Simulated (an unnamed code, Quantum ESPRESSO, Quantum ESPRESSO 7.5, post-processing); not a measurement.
# Ballistic transmission: Ir(111) with three reversed steps (a thin twin lamella)

Wanted: the transmission near the Fermi level and the conductance of this junction: Ir(111) with three reversed steps (a thin twin lamella).

Program: Quantum ESPRESSO 7.5. Level of theory: plane-wave DFT, PBE, GBRV ultrasoft pseudopotentials (cross-check by the unnamed code with PAW datasets). Results are calculated unless marked as measured.

This is a report of a sequence of runs, with most program output left out.

### Step 1. Starting point

The cell holds 21 atoms: 21 Ir. Its edges and angles: a = 2.737 Å, b = 2.737 Å, c = 46.921 Å, α = 90.0°, β = 90.0°, γ = 60.0°. It derives from Ir. Regions: left lead, 9 atoms (9 Ir); channel, 3 atoms (3 Ir); right lead, 9 atoms (9 Ir). The structure is stacked along c, and the current runs across the ab planes.

### Step 2. Self-consistent run

One periodic cell holds a stretch of lead, the junction and more lead; the atoms stay as built.

The input, scf.in:

```
&control
  prefix = 'scf'
  outdir = './out'
  pseudo_dir = './pseudo'
  calculation = 'scf'
  tprnfor = .true.
/
&system
  ibrav = 0
  nat = 21
  ntyp = 1
  ecutwfc = 40
  ecutrho = 200
  occupations = 'smearing'
  smearing = 'mv'
  degauss = 0.01
/
&electrons
  conv_thr = 1e-07
  mixing_beta = 0.25
  electron_maxstep = 120
  mixing_mode = 'local-TF'
/
ATOMIC_SPECIES
  Ir  192.2170  ir_pbe_v1.2.uspp.F.UPF
CELL_PARAMETERS angstrom
  2.73650324319194 0.00000000000000 0.00000000000000
  1.36825162159597 2.36988132614272 0.00000000000000
  0.00000000000000 0.00000000000000 46.92125637704088
ATOMIC_POSITIONS crystal
  Ir  0.000000000000 0.000000000000 0.000000000000
  Ir  0.333333333000 0.333333333000 0.047619047619
  Ir  0.666666667000 0.666666667000 0.095238095238
  Ir  0.000000000000 0.000000000000 0.142857142857
  Ir  0.333333333000 0.333333333000 0.190476190476
  Ir  0.666666667000 0.666666667000 0.238095238095
  Ir  0.000000000000 0.000000000000 0.285714285714
  Ir  0.333333333000 0.333333333000 0.333333333333
  Ir  0.666666667000 0.666666667000 0.380952380952
  Ir  0.333333333000 0.333333333000 0.428571428571
  Ir  0.000000000000 0.000000000000 0.476190476190
  Ir  0.666666667000 0.666666667000 0.523809523810
  Ir  0.000000000000 0.000000000000 0.571428571429
  Ir  0.333333333000 0.333333333000 0.619047619048
  Ir  0.666666667000 0.666666667000 0.666666666667
  Ir  0.000000000000 0.000000000000 0.714285714286
  Ir  0.333333333000 0.333333333000 0.761904761905
  Ir  0.666666667000 0.666666667000 0.809523809524
  Ir  0.000000000000 0.000000000000 0.857142857143
  Ir  0.333333333000 0.333333333000 0.904761904762
  Ir  0.666666667000 0.666666667000 0.952380952381
K_POINTS automatic
  10 10 1 0 0 0
```

Command:

```bash
> OMP_NUM_THREADS=1 mpirun -n 4 pw.x -nk 4 -in scf.in > scf.out
```

Hardware: 4 MPI ranks of Arm Neoverse V2, shared host.

Read from the output:

| Item | Value |
| --- | --- |
| free energy | -51938.0001 eV |
| Fermi energy | 24.22 eV |

The run needed 14 iterations to bring the estimated error under 1e-07 Ry; the largest force on any atom, held or free, is 0.30 eV/Å.

### Step 3. The open system

prefixt takes both regions from one run: the lead from 0 to bdl, the scattering region from bdl to bds (units of alat). ikind = 1 puts the same lead on both sides. The program's T_tot counts both spins in a run without spin; the tables below give T per spin.

The input, cond.in:

```
&inputcond
  outdir = './out'
  prefixt = 'scf'
  tran_file = 'cond.dat'
  bdl = 2.4494897445
  bds = 17.1464282006
  ikind = 1
  ewind = 4.0
  epsproj = 1e-05
  nz1 = 7
  energy0 = 0.4
  denergy = -0.4
/
14
  0.00000000 0.00000000 0.01000000
  0.00000000 0.10000000 0.06000000
  0.00000000 0.20000000 0.06000000
  0.00000000 0.30000000 0.06000000
  0.00000000 0.40000000 0.06000000
  0.00000000 0.50000000 0.03000000
  0.10000000 0.20000000 0.06000000
  0.10000000 0.30000000 0.12000000
  0.10000000 0.40000000 0.12000000
  0.10000000 0.50000000 0.12000000
  0.20000000 0.40000000 0.06000000
  0.20000000 0.50000000 0.12000000
  0.20000000 0.60000000 0.06000000
  0.30000000 0.60000000 0.06000000
3
```

Command:

```bash
> OMP_NUM_THREADS=1 mpirun -n 4 pwcond.x -in cond.in > cond.out
```

Numbers from this step:

```
lead channels at the Fermi level, one spin : 1.460
transmission at the Fermi level, one spin  : 1.164
conductance                                : 1.164 G₀
```

Per spin; mean over the k mesh across the current. The open channels, zone mean by energy, zero at the Fermi level:

| energy (eV) | open channels, zone mean |
| --- | --- |
| -0.400 | 1.4 |
| 0.000 | 1.46 |
| 0.400 | 1.94 |

Per spin; mean over the k mesh across the current. The transmission, zone mean by energy, zero at the Fermi level:

```
energy (eV)  transmission, zone mean
     -0.400                     1.19
      0.000                     1.16
      0.400                     1.54
```

At 0.000 eV; k in fractions of b1, b2. Transmission by k point:

```
 k1   k2  weight       t  channels
  0    0    0.01   1.268         2
  0  0.1    0.06   1.616         2
  0  0.2    0.06   1.797         2
  0  0.3    0.06   1.566         2
  0  0.4    0.06  0.9999         1
  0  0.5    0.03    1.01         2
0.1  0.2    0.06   1.935         2
0.1  0.3    0.12   1.788         2
0.1  0.4    0.12   1.199         2
0.1  0.5    0.12  0.9984         1
0.2  0.4    0.06  0.2993         1
0.2  0.5    0.12  0.7609         1
0.2  0.6    0.06       0         0
0.3  0.6    0.06  0.9731         1
```

The run is unpolarised; a magnetic state was not tried, may lie lower and would change T.

At no point does T exceed the number of channels.

### Step 4. Transmission with pwcond.x, with nz1 = 1

A sensitivity test on the input.

cond.w.in, as its differences from the input of step 3:

```diff
@@ -3,3 +3,3 @@
   prefixt = 'scf'
-  tran_file = 'cond.dat'
+  tran_file = 'cond.w.dat'
   bdl = 2.4494897445
@@ -9,3 +9,3 @@
   epsproj = 1e-05
-  nz1 = 7
+  nz1 = 1
   energy0 = 0.4
```

Command:

```bash
> OMP_NUM_THREADS=1 mpirun -n 4 pwcond.x -in cond.w.in > cond.w.out
```

The changed values were drawn from a wide range, not chosen for quality; the comparison shows what they did here together.

Beside the run it was changed from:

| quantity | this run | unchanged run | difference |
| --- | --- | --- | --- |
| transmission at the Fermi level, one spin | 1.096 | 1.164 | -0.068 |
| lead channels at the Fermi level, one spin | 1.460 | 1.460 | 0 |

Over all energies T moves by up to 0.16, at 0.4 eV.

The physical values in this table move by up to 5.8 %.

### Step 5. The open system, with nenergy = 0

One more run, with a changed input.

cond.bad.in, as its differences from the input of step 3:

```diff
@@ -3,3 +3,3 @@
   prefixt = 'scf'
-  tran_file = 'cond.dat'
+  tran_file = 'cond.bad.dat'
   bdl = 2.4494897445
@@ -28,2 +28,2 @@
   0.30000000 0.60000000 0.06000000
-3
+0
```

Command:

```bash
> OMP_NUM_THREADS=1 mpirun -n 4 pwcond.x -in cond.bad.in > cond.bad.out
```

The run finished, but its numbers are not taken as the system's. The fault: no energies.

### Step 6. The same in the unnamed code

A second code with its own PAW datasets, on the same atoms.

Level of this step: plane-wave DFT, PBE, unnamed-code PAW (unnamed code).

The input, input.yaml:

```yaml
crystal:
  lattice:
    - [2.7365032432, 0.0, 0.0]
    - [1.3682516216, 2.3698813261, 0.0]
    - [0.0, 0.0, 46.921256377]
  atoms:
    - { symbol: Ir, position: [0.0, 0.0, 0.0] }
    - { symbol: Ir, position: [0.333333333, 0.333333333, 0.0476190476] }
    - { symbol: Ir, position: [0.666666667, 0.666666667, 0.0952380952] }
    - { symbol: Ir, position: [0.0, 0.0, 0.1428571429] }
    - { symbol: Ir, position: [0.333333333, 0.333333333, 0.1904761905] }
    - { symbol: Ir, position: [0.666666667, 0.666666667, 0.2380952381] }
    - { symbol: Ir, position: [0.0, 0.0, 0.2857142857] }
    - { symbol: Ir, position: [0.333333333, 0.333333333, 0.3333333333] }
    - { symbol: Ir, position: [0.666666667, 0.666666667, 0.380952381] }
    - { symbol: Ir, position: [0.333333333, 0.333333333, 0.4285714286] }
    - { symbol: Ir, position: [0.0, 0.0, 0.4761904762] }
    - { symbol: Ir, position: [0.666666667, 0.666666667, 0.5238095238] }
    - { symbol: Ir, position: [0.0, 0.0, 0.5714285714] }
    - { symbol: Ir, position: [0.333333333, 0.333333333, 0.619047619] }
    - { symbol: Ir, position: [0.666666667, 0.666666667, 0.6666666667] }
    - { symbol: Ir, position: [0.0, 0.0, 0.7142857143] }
    - { symbol: Ir, position: [0.333333333, 0.333333333, 0.7619047619] }
    - { symbol: Ir, position: [0.666666667, 0.666666667, 0.8095238095] }
    - { symbol: Ir, position: [0.0, 0.0, 0.8571428571] }
    - { symbol: Ir, position: [0.333333333, 0.333333333, 0.9047619048] }
    - { symbol: Ir, position: [0.666666667, 0.666666667, 0.9523809524] }
kpoints:
  mp_grid: { grid: [10, 10, 1] }
hamiltonian:
  xc: pbe
scf:
  occupations: { method: fermi_dirac, width: 0.1 }
  convergence: { dr2_threshold: 1.0e-08 }
output:
  transmission: { leads: [[0, 3]], e_range: [-0.4, 0.4], de: 0.4, kmesh: [10, 10] }
  write_potential: true
  write_density: true
  volumetric_format: npy
  elf: true
```

Command:

```bash
> dft run input.yaml --threads 4 --pin off --max-ram 8192MiB --backend cpu --events-out ev --progress --plain --runs-dir out
```

Run time: 20 s. Hardware: 4 threads; peak memory 1.6 GiB; 71 s of CPU time.

Read from the output:

```
free energy                                  : -250641.7939 eV
energy at zero smearing                      : -250641.4679 eV
smearing term TS                             : 0.6520 eV
Fermi energy                                 : 25.09 eV
symmetry operations                          : 12
transmission at the Fermi level, one spin    : 1.116
lead channels at the Fermi level, one spin   : 1.34
step of the lead's Hamiltonian over a period : 1.4 meV
```

Per spin; mean over the k mesh across the current. The transmission, zone mean by energy, zero at the Fermi level:

```csv
energy (eV),"transmission, zone mean"
-0.400,1.14
0.000,1.12
0.400,1.55
```

Per spin; mean over the k mesh across the current. The open channels, zone mean by energy, zero at the Fermi level:

```
energy (eV)  open channels, zone mean
     -0.400                       1.4
      0.000                      1.34
      0.400                      1.94
```

ELF in the ca plane at fractional y = 0.000, with atoms of Ir within 0.2 Å of it. It is the smooth field of the valence electrons, not physical close to the nuclei.

Values, 5 rows by 16 columns, each cell a mean:
```
0.28 0.21 0.29 0.22 0.26 0.29 0.51 0.55 0.28 0.28 0.34 0.62 0.38 0.29 0.23 0.24
0.34 0.28 0.34 0.29 0.32 0.31 0.33 0.34 0.29 0.33 0.29 0.38 0.30 0.33 0.30 0.30
0.40 0.31 0.41 0.33 0.37 0.34 0.30 0.30 0.29 0.40 0.27 0.32 0.28 0.40 0.32 0.34
0.30 0.26 0.30 0.26 0.29 0.29 0.40 0.43 0.29 0.29 0.31 0.50 0.33 0.29 0.27 0.28
0.28 0.19 0.30 0.20 0.26 0.29 0.51 0.54 0.27 0.28 0.35 0.57 0.40 0.30 0.21 0.23
```
Columns run along c (16.0 Å, from fractional 0.33 to 0.67 of the cell), rows up along a (2.7 Å). Atoms in or near the plane, at fractional coordinates: Ir at (0.48, 0.00), Ir at (0.57, 0.00).

Valence density in the ca plane at fractional y = 0.000, with atoms of Ir within 0.2 Å of it. It is the smooth field of the valence electrons, not physical close to the nuclei.

Ten steps, logarithmic in the rise over the least value, from '0' (0.2 e/Å³) to '9' (8.9 e/Å³), each cell a mean:
```
22100122100122223799973222223689974222210012
33211233311233323578752233322478863233321123
55422355422355432345432345532245532245542235
66433466533466532223222356542123221356643346
65432456432456532234322356532234322246543345
44322344321344322467642234432367653234432234
22210122210122223689863222222589974222210012
21100112100012223799973212213699984212110011
```
Columns run along c (16.0 Å, from fractional 0.33 to 0.67 of the cell), rows up along a (2.7 Å). Atoms in or near the plane, at fractional coordinates: Ir at (0.48, 0.00), Ir at (0.57, 0.00).

The unnamed code finds T = 1.12 against pwcond's 1.16.

### Step 7. All levels side by side

All levels:

| step | T at the Fermi level (per spin) | conductance (G0) | r.m.s. T(E) from the first | CPU time of the step (s) | peak memory (GiB) |
| --- | --- | --- | --- | --- | --- |
| unnamed code | 1.116 | - | 0 | 70.73 | 1.644 |
| pwcond | 1.164 | 1.164 | 0.03989 | - | - |
| pwcond, changed setting | 1.096 | 1.096 | 0.1006 | - | - |

Per spin; mean over the k mesh across the current. The transmission, zone mean by energy, zero at the Fermi level:

| energy (eV) | unnamed code | pwcond | pwcond, changed setting |
| --- | --- | --- | --- |
| -0.400 | 1.14 | 1.19 | 1.11 |
| 0.000 | 1.12 | 1.16 | 1.10 |
| 0.400 | 1.55 | 1.54 | 1.38 |

### Step 8. The arithmetic

The Landauer sum over the mesh, Σ w T = 0.1200 × 1.79 + 0.1200 × 1.2 + 0.1200 × 0.998 + … = 1.164.

G = 1.16 × 77.48 µS = 90.2 µS a cell. Times the area of 6.485 Å², the resistance-area product is A/G = 0.719 fΩ m², the leads' contact resistance included.

### Step 9. What came out

| Item | Value |
| --- | --- |
| conductance from T at the Fermi level, a cell (G₀ = 2e²/h) | 1.16 G₀ |
| conductance per area | 1390 S/μm² |
| lead channels per spin | 1.46 |
| the same conductance by the unnamed code | 1.12 G₀ |

The junction conducts 1.16 G₀ a cell at the Fermi level (PBE, GBRV ultrasoft). At the Fermi level the junction passes 80 % of what the leads offer. At the Fermi level pwcond and the unnamed code differ by 4.3 %, a close match. The codes count unlike numbers of lead channels on 12 % of the mesh. The mean rests on 14 distinct points, the heaviest weighing 0.12, and the mesh was not tested, so even the second digit is unsure. Over -0.4 to 0.4 eV, T lies between 1.2 and 1.5 per spin. The geometry is as built, not relaxed, and the leads are short. Spin-orbit coupling is left out; depending on the atoms that carry the levels of interest, it can split and shift them by tenths of an eV to an eV or more.

[Logs are printed without paths, hosts, clocks, repeated set-up lines and the standing remarks that a program may print on its own settings, such as how far it seeks lower states.]

[Hosts, paths, dates, database ids (printed as entryN), source tags and the programs' standing remarks are cut or masked in the printed files.]

[Maps of the electrostatic potential energy from the unnamed code leave out the sawtooth potential of an applied field or a dipole correction, so their vacuum need not be flat; planar profiles and work functions include it.]
